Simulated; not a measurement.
# Calculated records

```
GaC (built on the sites of a database entry of TlC): the cell at rest
1.0
     2.77546    0.00000    0.00000
     0.00000    2.77546    0.00000
     0.00000    0.00000    2.77546
Ga C
1 1
Direct
  0.00000 0.00000 0.00000
  0.50000 0.50000 0.50000
# method: DFT PBEsol, scalar-relativistic, plane waves, norm-conserving pseudopotentials
# program: unnamed code
# settings of one run: cutoff 1115.67 eV, 16×16×16 k-mesh, Methfessel-Paxton occupations, smearing width 0.15 eV
# cost: 4 runs, 21 s in all on 4 threads of Arm Neoverse V1, shared host (the runs of this entry)
# notes: The structure was built from a prototype and need not be the compound’s stable phase. The runs are without spin polarisation, although the cell has an odd electron count. The starting cell was built on a prototype and not taken from a measurement, so the phase need not exist.
# space group after relaxation (within 0.01 Å): Pm-3m
# lattice constant a: 2.775 Å
# lattice constant b: 2.775 Å
# lattice constant c: 2.775 Å
# volume per atom: 10.7 Å³
```

[Logs are printed without paths, hosts, clocks, repeated set-up lines and the standing remarks that a program may print on its own settings, such as how far it seeks lower states.]

[Hosts, paths, dates, database ids (printed as entryN), source tags and the programs' standing remarks are cut or masked in the printed files.]
